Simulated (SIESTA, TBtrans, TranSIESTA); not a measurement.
# 7 atomic layers of CdS(001), S-terminated, between Au(100) leads (relaxed at zero bias, lead layers held): electron transport

Aim: how much does the transmission of 7 atomic layers of CdS(001), S-terminated, between Au(100) leads (relaxed at zero bias, lead layers held) hang on the level of theory, and what does each level cost? The current runs along the third cell vector; the first and last atoms are layers of the leads.

Main program and level: SIESTA 5.4.2, TranSIESTA 5.4.2 and TBtrans 5.4.2; PBE, numerical atomic orbitals (DZP), PseudoDojo norm-conserving files converted to PSML; other levels are named step by step, in the first sound run; inputs show where later runs differ.

**1. Set-up**

The cell holds 33 atoms: 26 Au, 4 S and 3 Cd. Its edges and angles: a = 4.170 Å, b = 4.170 Å, c = 36.710 Å, α = 90.0°, β = 90.0°, γ = 90.0°. Regions: left electrode layer, 8 atoms (8 Au); scattering region, 17 atoms (10 Au, 4 S and 3 Cd); right electrode layer, 8 atoms (8 Au). The structure's axis is c.

**2. Relaxation with the leads held**

Contact distances set the coupling to the leads, so they are relaxed before any transport step; the lead layers are held so that they stay copies of the electrode cell.

File RELAX.fdf:

```
SystemLabel RELAX
NumberOfAtoms 33
NumberOfSpecies 3
%block ChemicalSpeciesLabel
  1 79 Au
  2 16 S
  3 48 Cd
%endblock ChemicalSpeciesLabel
LatticeConstant 1.0 Ang
%block LatticeVectors
  4.170000 0.000000 0.000000
  0.000000 4.170000 0.000000
  0.000000 0.000000 36.710092
%endblock LatticeVectors
AtomicCoordinatesFormat Ang
%block AtomicCoordinatesAndAtomicSpecies
  0.000000 0.000000 1.042500 1
  2.085000 2.085000 1.042500 1
  2.085000 0.000000 3.127500 1
  0.000000 2.085000 3.127500 1
  0.000000 0.000000 5.212500 1
  2.085000 2.085000 5.212500 1
  2.085000 0.000000 7.297500 1
  0.000000 2.085000 7.297500 1
  0.000000 0.000000 9.382500 1
  2.085000 2.085000 9.382500 1
  2.085000 0.000000 11.467500 1
  0.000000 2.085000 11.467500 1
  0.000000 0.000000 12.828704 2
  2.085000 0.000000 14.323318 3
  2.085000 2.085000 15.817932 2
  0.000000 2.085000 17.312546 3
  0.000000 0.000000 18.807160 2
  2.085000 0.000000 20.301774 3
  2.085000 2.085000 21.796388 2
  2.085000 0.000000 23.157592 1
  0.000000 2.085000 23.157592 1
  0.000000 0.000000 25.242592 1
  2.085000 2.085000 25.242592 1
  2.085000 0.000000 27.327592 1
  0.000000 2.085000 27.327592 1
  0.000000 0.000000 29.412592 1
  2.085000 2.085000 29.412592 1
  2.085000 0.000000 31.497592 1
  0.000000 2.085000 31.497592 1
  0.000000 0.000000 33.582592 1
  2.085000 2.085000 33.582592 1
  2.085000 0.000000 35.667592 1
  0.000000 2.085000 35.667592 1
%endblock AtomicCoordinatesAndAtomicSpecies
XC.Functional GGA
XC.Authors PBE
PAO.BasisSize DZP
PAO.EnergyShift 0.01 Ry
PAO.SplitNorm 0.15
Mesh.Cutoff 250 Ry
ElectronicTemperature 800 K
Spin non-polarized
MaxSCFIterations 70
SCF.MustConverge true
SCF.DM.Tolerance 0.001
SCF.H.Tolerance 0.01 eV
SCF.Mixer.Method Pulay
SCF.Mixer.Weight 0.05
SCF.Mixer.History 10
WriteMullikenPop 1
%block kgrid.MonkhorstPack
  4 0 0 0.0
  0 4 0 0.0
  0 0 1 0.0
%endblock kgrid.MonkhorstPack
Diag.ParallelOverK true
MD.TypeOfRun Broyden
MD.Steps 16
MD.MaxForceTol 0.08 eV/Ang
MD.MaxDispl 0.15 Ang
Geometry.Must.Converge false
WriteForces true
WriteMDXmol true
%block Geometry.Constraints
  atom [1 -- 8]
  atom [26 -- 33]
%endblock Geometry.Constraints
```

Run with:

```
$ OMP_NUM_THREADS=1 mpirun -n 4 siesta RELAX.fdf > relax.out
```

Output:

```text
[set-up: chosen lines alone; mixer, timer, moment and ruler lines and repeats of a warning are left out throughout]
                           *  WELCOME TO SIESTA  *
reinit: Reading from file RELAX.fdf
reinit: System Label: RELAX
Semicore shell(s) with  8 electrons included in the valence for Au
Semicore shell(s) with  8 electrons included in the valence for Cd
%block PAO.Basis                 # Define Basis set
# WARNING: This information might be incomplete!
Au                    5                    # Species label, number of l-shells
 n=5   0   1                         # n, l, Nzeta
   2.437
   1.000
 n=6   0   2                         # n, l, Nzeta
   6.130      4.444
   1.000      1.000
 n=5   1   1                         # n, l, Nzeta
   2.867
   1.000
 n=6   1   1                         # n, l, Nzeta
   6.130
   1.000
 n=5   2   2                         # n, l, Nzeta
   4.668      3.122
   1.000      1.000
S                     2                    # Species label, number of l-shells
 n=3   0   2                         # n, l, Nzeta
   4.449      3.085
   1.000      1.000
 n=3   1   2 P   1                   # n, l, Nzeta, Polarization, NzetaPol
   5.501      3.851
   1.000      1.000
Cd                    5                    # Species label, number of l-shells
 n=4   0   1                         # n, l, Nzeta
   2.393
   1.000
 n=5   0   2                         # n, l, Nzeta
   6.588      4.810
   1.000      1.000
 n=4   1   1                         # n, l, Nzeta
   2.689
   1.000
 n=5   1   1                         # n, l, Nzeta
   6.588
   1.000
 n=4   2   2                         # n, l, Nzeta
   3.960      2.575
   1.000      1.000
%endblock PAO.Basis
siesta: System type = bulk
initatomlists: Number of atoms, orbitals, and projectors:     33   603   776
redata: Spin configuration                          = none
redata: Mesh Cutoff                                 =   250.0000 Ry
redata: Max. number of SCF Iter                     =       70
Total number of electrons:   578.000000
siesta: k-grid: Number of k-points = 11
  [ 1 -- 8 ]
  [ 26 -- 33 ]
                        Begin Broyden opt. move =      0
Attempting to read DM from file... Failed...
InitMesh: MESH = 40 x 40 x 360 = 576000
InitMesh: Mesh cutoff (required, used) =   250.000   254.302 Ry
[...]
iscf     Eharris(eV)        E_KS(eV)     FreeEng(eV)     dDmax    Ef(eV) dHmax(eV)
   scf:    1  -119345.569317  -119990.458861  -119990.631423  1.840177  0.331879101.767117
   scf:    2  -108956.305614  -116920.150069  -116920.499948  2.548526 -0.131598355.663555
   scf:    3  -119720.727316  -120228.322830  -120228.511779  2.693876 -0.276653 46.555276
   scf:    4  -120288.907617  -120268.870851  -120269.055506  0.160781 -0.481639 13.073283
   scf:    5  -120307.579839  -120289.282931  -120289.442105  0.128259 -0.752737 10.370302
   scf:    6  -120343.789894  -120325.638751  -120325.765255  0.440466 -1.626298  8.038468
   scf:    7  -120327.736741  -120326.903223  -120327.025780  0.055572 -1.678549  5.424067
   scf:    8  -120327.798558  -120327.601223  -120327.720799  0.051061 -1.715947  1.501861
   scf:    9  -120325.722774  -120327.152352  -120327.275344  0.057469 -1.688044  5.909089
   scf:   10  -120327.558523  -120327.837526  -120327.957887  0.052179 -1.754679  1.244146
   scf:   11  -120327.892463  -120327.870547  -120327.990686  0.011430 -1.766957  0.669078
   scf:   12  -120327.883390  -120327.884642  -120328.004836  0.010516 -1.772311  0.158505
[... 68 or more further cycles, with the geometry moves between them ...]
   scf:   12  -120328.875305  -120328.875281  -120328.995518  0.000210 -1.966481  0.016221
   scf:   13  -120328.875184  -120328.875243  -120328.995520  0.000180 -1.966509  0.013406
   scf:   14  -120328.875291  -120328.875270  -120328.995524  0.000092 -1.966490  0.002622
SCF Convergence by DM+H criterion
max |DM_out - DM_in|         :     0.0000923458
max |H_out - H_in|      (eV) :     0.0026216660
SCF cycle converged after 14 iterations
[...]
siesta: E_KS(eV) =          -120328.8753
[...]
Max    0.137077    constrained
[...]
Begin Broyden opt. move =      6
[...]
InitMesh: MESH = 40 x 40 x 360 = 576000
InitMesh: Mesh cutoff (required, used) =   250.000   254.302 Ry
[...]
iscf     Eharris(eV)        E_KS(eV)     FreeEng(eV)     dDmax    Ef(eV) dHmax(eV)
   scf:    1  -120328.564464  -120328.790479  -120328.908644  0.011074 -1.960819  2.021514
   scf:    2  -117930.034723  -119531.910967  -119532.052765  0.722966 -1.912501194.680943
   scf:    3  -120329.706156  -120328.848253  -120328.968495  0.719723 -1.965292  1.118706
   scf:    4  -120328.876556  -120328.868172  -120328.987901  0.002719 -1.964564  0.776931
   scf:    5  -120328.878856  -120328.874137  -120328.994087  0.001532 -1.965049  0.524543
   scf:    6  -120328.877962  -120328.878549  -120328.998948  0.003208 -1.965824  0.078329
   scf:    7  -120328.878943  -120328.878784  -120328.999123  0.000928 -1.965296  0.030244
   scf:    8  -120328.878598  -120328.878728  -120328.999097  0.000564 -1.965087  0.059016
   scf:    9  -120328.878902  -120328.878851  -120328.999162  0.000403 -1.964988  0.007246
SCF Convergence by DM+H criterion
max |DM_out - DM_in|         :     0.0004030000
max |H_out - H_in|      (eV) :     0.0072460554
SCF cycle converged after 9 iterations
[...]
siesta: E_KS(eV) =          -120328.8789
[...]
Max    0.065722    constrained
[...]
outcoor: Relaxed atomic coordinates (Ang):
[...]
siesta: Final energy (eV):
siesta:  Band Struct. =  -18842.812259
siesta:       Kinetic =   35509.854821
siesta:       Hartree =  101322.396666
siesta:         Edftu =       0.000000
siesta:       Eso     =       0.000000
siesta:    Ext. field =       0.000000
siesta:         Exch. =  -19534.939839
siesta:         Corr. =   -1210.348603
siesta:     Bulk bias =       0.000000
siesta:   Exch.-corr. =  -20745.288443
siesta:  Ion-electron = -241723.029267
siesta:       Ion-ion =    5307.187372
siesta:       Ekinion =       0.000000
siesta: D3 dispersion =       0.000000
siesta:         Total = -120328.878851
siesta:         Fermi =      -1.964988
[...]
WARNING: BASIS_ENTHALPY and BASIS_HARRIS_ENTHALPY files are deprecated. They will be removed in future releases.
[...]
Job completed
Job completed
```

Wall time 5.5 min (4 MPI ranks of Arm Neoverse V1, shared host); peak memory 1.1 GiB.

Step by step:

| step | energy less that of the first step (eV) |
| --- | --- |
| 1 | 0.0000 |
| 2 | -0.2988 |
| 3 | -0.8646 |
| 4 | -0.8800 |
| 5 | -0.9716 |
| 6 | -0.9834 |

The atoms that moved most (Å):

| atom | dx | dy | dz | length |
| --- | --- | --- | --- | --- |
| Au20 | 0.000 | 0.000 | 0.245 | 0.245 |
| Au11 | 0.000 | 0.000 | -0.240 | 0.240 |
| S13 | 0.000 | 0.000 | 0.209 | 0.209 |
| S19 | 0.000 | 0.000 | -0.206 | 0.206 |
| Cd18 | 0.000 | 0.000 | -0.162 | 0.162 |
| Cd14 | 0.000 | 0.000 | 0.161 | 0.161 |
| Au22 | 0.000 | 0.000 | 0.094 | 0.094 |
| Au23 | 0.000 | 0.000 | 0.089 | 0.089 |

The relaxed structure:

```xyz
33
Lattice="4.1700 0.0000 0.0000 0.0000 4.1700 0.0000 0.0000 0.0000 36.7101" Properties=species:S:1:pos:R:3 pbc="T T T"
Au    0.0000    0.0000    1.0425
Au    2.0850    2.0850    1.0425
Au    2.0850    0.0000    3.1275
Au    0.0000    2.0850    3.1275
Au    0.0000    0.0000    5.2125
Au    2.0850    2.0850    5.2125
Au    2.0850    0.0000    7.2975
Au    0.0000    2.0850    7.2975
Au    0.0000    0.0000    9.3062
Au    2.0850    2.0850    9.3004
Au    2.0850    0.0000   11.2272
Au    0.0000    2.0850   11.4061
S     0.0000    0.0000   13.0374
Cd    2.0850    0.0000   14.4847
S     2.0850    2.0850   15.8980
Cd    0.0000    2.0850   17.3122
S     0.0000    0.0000   18.7265
Cd    2.0850    0.0000   20.1403
S     2.0850    2.0850   21.5899
Au    2.0850    0.0000   23.4028
Au    0.0000    2.0850   23.2246
Au    0.0000    0.0000   25.3371
Au    2.0850    2.0850   25.3313
Au    2.0850    0.0000   27.3683
Au    0.0000    2.0850   27.3710
Au    0.0000    0.0000   29.4126
Au    2.0850    2.0850   29.4126
Au    2.0850    0.0000   31.4976
Au    0.0000    2.0850   31.4976
Au    0.0000    0.0000   33.5826
Au    2.0850    2.0850   33.5826
Au    2.0850    0.0000   35.6676
Au    0.0000    2.0850   35.6676
```

This step gave:

| Item | Value |
| --- | --- |
| free energy | -120328.9992 eV |
| Fermi energy | -1.965 eV |
| orbitals | 603 |
| largest force component on a free atom | 0.06572 eV/Å |
| geometry steps | 7 |

The path lists 6 of the run's 7 geometries; the energy of the last one is missing from the table. From the first geometry to the last the energy changes by -0.987 eV.

**3. One principal layer of the lead**

This step: PBE, numerical atomic orbitals (DZP), PseudoDojo norm-conserving files converted to PSML; periodic bulk run (SIESTA 5.4.2).

System of this step: principal layer of the lead. Symmetry: Fm-3m, No. 225, cubic system. Conventional cell: a = 4.170 Å, b = 4.170 Å, c = 4.170 Å, α = 90.00°, β = 90.00°, γ = 90.00°. Nearest to Au lie 12 Au at 2.95 Å.

The half-infinite leads enter through self-energies, which come from the Hamiltonian of one bulk principal layer. This run also gives the lead's Fermi level, to which the junction is matched.

File ELEC.fdf:

```
SystemLabel ELEC
NumberOfAtoms 8
NumberOfSpecies 3
%block ChemicalSpeciesLabel
  1 79 Au
  2 16 S
  3 48 Cd
%endblock ChemicalSpeciesLabel
LatticeConstant 1.0 Ang
%block LatticeVectors
  4.170000 0.000000 0.000000
  0.000000 4.170000 0.000000
  0.000000 0.000000 8.340000
%endblock LatticeVectors
AtomicCoordinatesFormat Ang
%block AtomicCoordinatesAndAtomicSpecies
  0.000000 0.000000 1.042500 1
  2.085000 2.085000 1.042500 1
  2.085000 0.000000 3.127500 1
  0.000000 2.085000 3.127500 1
  0.000000 0.000000 5.212500 1
  2.085000 2.085000 5.212500 1
  2.085000 0.000000 7.297500 1
  0.000000 2.085000 7.297500 1
%endblock AtomicCoordinatesAndAtomicSpecies
XC.Functional GGA
XC.Authors PBE
PAO.BasisSize DZP
PAO.EnergyShift 0.01 Ry
PAO.SplitNorm 0.15
Mesh.Cutoff 300 Ry
ElectronicTemperature 300 K
Spin non-polarized
MaxSCFIterations 200
SCF.MustConverge true
SCF.DM.Tolerance 0.0001
SCF.H.Tolerance 0.001 eV
SCF.Mixer.Method Pulay
SCF.Mixer.Weight 0.05
SCF.Mixer.History 10
WriteMullikenPop 1
%block kgrid.MonkhorstPack
  6 0 0 0.0
  0 6 0 0.0
  0 0 12 0.0
%endblock kgrid.MonkhorstPack
Diag.ParallelOverK true
TS.HS.Save true
TS.DE.Save true
```

Run with:

```
$ OMP_NUM_THREADS=1 mpirun -n 4 siesta ELEC.fdf > dzp.lead.out
```

Output:

```text
[set-up: chosen lines alone; mixer, timer, moment and ruler lines and repeats of a warning are left out throughout]
                           *  WELCOME TO SIESTA  *
reinit: Reading from file ELEC.fdf
reinit: System Label: ELEC
Semicore shell(s) with  8 electrons included in the valence for Au
Semicore shell(s) with  8 electrons included in the valence for Cd
%block PAO.Basis                 # Define Basis set
# WARNING: This information might be incomplete!
Au                    5                    # Species label, number of l-shells
 n=5   0   1                         # n, l, Nzeta
   2.437
   1.000
 n=6   0   2                         # n, l, Nzeta
   6.130      4.444
   1.000      1.000
 n=5   1   1                         # n, l, Nzeta
   2.867
   1.000
 n=6   1   1                         # n, l, Nzeta
   6.130
   1.000
 n=5   2   2                         # n, l, Nzeta
   4.668      3.122
   1.000      1.000
S                     2                    # Species label, number of l-shells
 n=3   0   2                         # n, l, Nzeta
   4.449      3.085
   1.000      1.000
 n=3   1   2 P   1                   # n, l, Nzeta, Polarization, NzetaPol
   5.501      3.851
   1.000      1.000
Cd                    5                    # Species label, number of l-shells
 n=4   0   1                         # n, l, Nzeta
   2.393
   1.000
 n=5   0   2                         # n, l, Nzeta
   6.588      4.810
   1.000      1.000
 n=4   1   1                         # n, l, Nzeta
   2.689
   1.000
 n=5   1   1                         # n, l, Nzeta
   6.588
   1.000
 n=4   2   2                         # n, l, Nzeta
   3.960      2.575
   1.000      1.000
%endblock PAO.Basis
siesta: System type = bulk
initatomlists: Number of atoms, orbitals, and projectors:      8   152   200
redata: Spin configuration                          = none
redata: Mesh Cutoff                                 =   300.0000 Ry
redata: Max. number of SCF Iter                     =      200
Total number of electrons:   152.000000
siesta: k-grid: Number of k-points = 240
Attempting to read DM from file... Failed...
InitMesh: MESH = 48 x 48 x 90 = 207360
InitMesh: Mesh cutoff (required, used) =   300.000   321.851 Ry
[...]
iscf     Eharris(eV)        E_KS(eV)     FreeEng(eV)     dDmax    Ef(eV) dHmax(eV)
   scf:    1   -32185.910798   -32225.055074   -32225.065596  1.796731  0.693016 11.990292
   scf:    2   -32236.641173   -32230.953244   -32230.963551  0.103014  0.419524 10.613905
   scf:    3   -32260.927681   -32251.847213   -32251.854933  0.662901 -1.443272  0.136670
   scf:    4   -32251.781225   -32251.820534   -32251.828362  0.018868 -1.514937  0.263518
   scf:    5   -32251.868657   -32251.850413   -32251.858054  0.016492 -1.559256  0.049754
   scf:    6   -32251.846700   -32251.849534   -32251.857133  0.007368 -1.545263  0.079564
   scf:    7   -32251.851424   -32251.850924   -32251.858540  0.005021 -1.556453  0.006072
mix: Pulay -- inversion failed, > SVD [rank/size] 4 / 6
   scf:    8   -32251.850933   -32251.850933   -32251.858547  0.000454 -1.555685  0.001430
   scf:    9   -32251.850932   -32251.850932   -32251.858547  0.000003 -1.555665  0.001424
   scf:   10   -32251.850933   -32251.850932   -32251.858547  0.000007 -1.555657  0.001343
   scf:   11   -32251.850932   -32251.850932   -32251.858547  0.000006 -1.555649  0.001265
   scf:   12   -32251.850932   -32251.850932   -32251.858548  0.000097 -1.555519  0.000104
SCF Convergence by DM+H criterion
max |DM_out - DM_in|         :     0.0000974670
max |H_out - H_in|      (eV) :     0.0001039715
SCF cycle converged after 12 iterations
[...]
siesta: E_KS(eV) =           -32251.8509
[...]
Max    0.027535    constrained
[...]
siesta: Final energy (eV):
siesta:  Band Struct. =   -5007.516818
siesta:       Kinetic =    9241.665178
siesta:       Hartree =    5919.500859
siesta:         Edftu =       0.000000
siesta:       Eso     =       0.000000
siesta:    Ext. field =       0.000000
siesta:         Exch. =   -5336.336898
siesta:         Corr. =    -329.981047
siesta:     Bulk bias =       0.000000
siesta:   Exch.-corr. =   -5666.317945
siesta:  Ion-electron =  -22022.385210
siesta:       Ion-ion =  -19724.313815
siesta:       Ekinion =       0.000000
siesta: D3 dispersion =       0.000000
siesta:         Total =  -32251.850932
siesta:         Fermi =      -1.555519
[...]
WARNING: BASIS_ENTHALPY and BASIS_HARRIS_ENTHALPY files are deprecated. They will be removed in future releases.
[...]
Mulliken Atomic Populations:
Atom #   charge [q] valence [e]  Species
     1     0.000000   19.000000  Au
     2     0.000000   19.000000  Au
     3    -0.000000   19.000000  Au
     4     0.000000   19.000000  Au
     5    -0.000000   19.000000  Au
     6     0.000000   19.000000  Au
     7    -0.000000   19.000000  Au
     8    -0.000000   19.000000  Au
--------------------
 Total    -0.000000
[...]
Job completed
Job completed
```

It took 21 s on 4 MPI ranks; peak memory 0.78 GiB.

Numbers from this step:

| Property | Result |
| --- | --- |
| free energy | -32251.8585 eV |
| Fermi energy | -1.556 eV |
| orbitals | 152 |
| largest coupling past the next principal layer | 0 eV |

SIESTA lists orbital radii in bohr. The longest on the lead's atoms, 6.13 bohr, is 3.24 Å, so two such orbitals overlap up to 6.49 Å; the nearest atoms of layers two apart are 10.63 Å apart. The projectors of the pseudopotentials let the Hamiltonian reach a little farther than the overlap.

A principal layer may touch only the next one. The stored Hamiltonian has no element past the next layer.

(Part 1 of 4 ends here.)

[Logs are printed without paths, hosts, clocks, repeated set-up lines and the standing remarks that a program may print on its own settings, such as how far it seeks lower states.]

[Hosts, paths, dates, database ids (printed as entryN), source tags and the programs' standing remarks are cut or masked in the printed files.]

[The hand estimate by Mott's formula is printed only where it lies within 25 % of the full integral.]
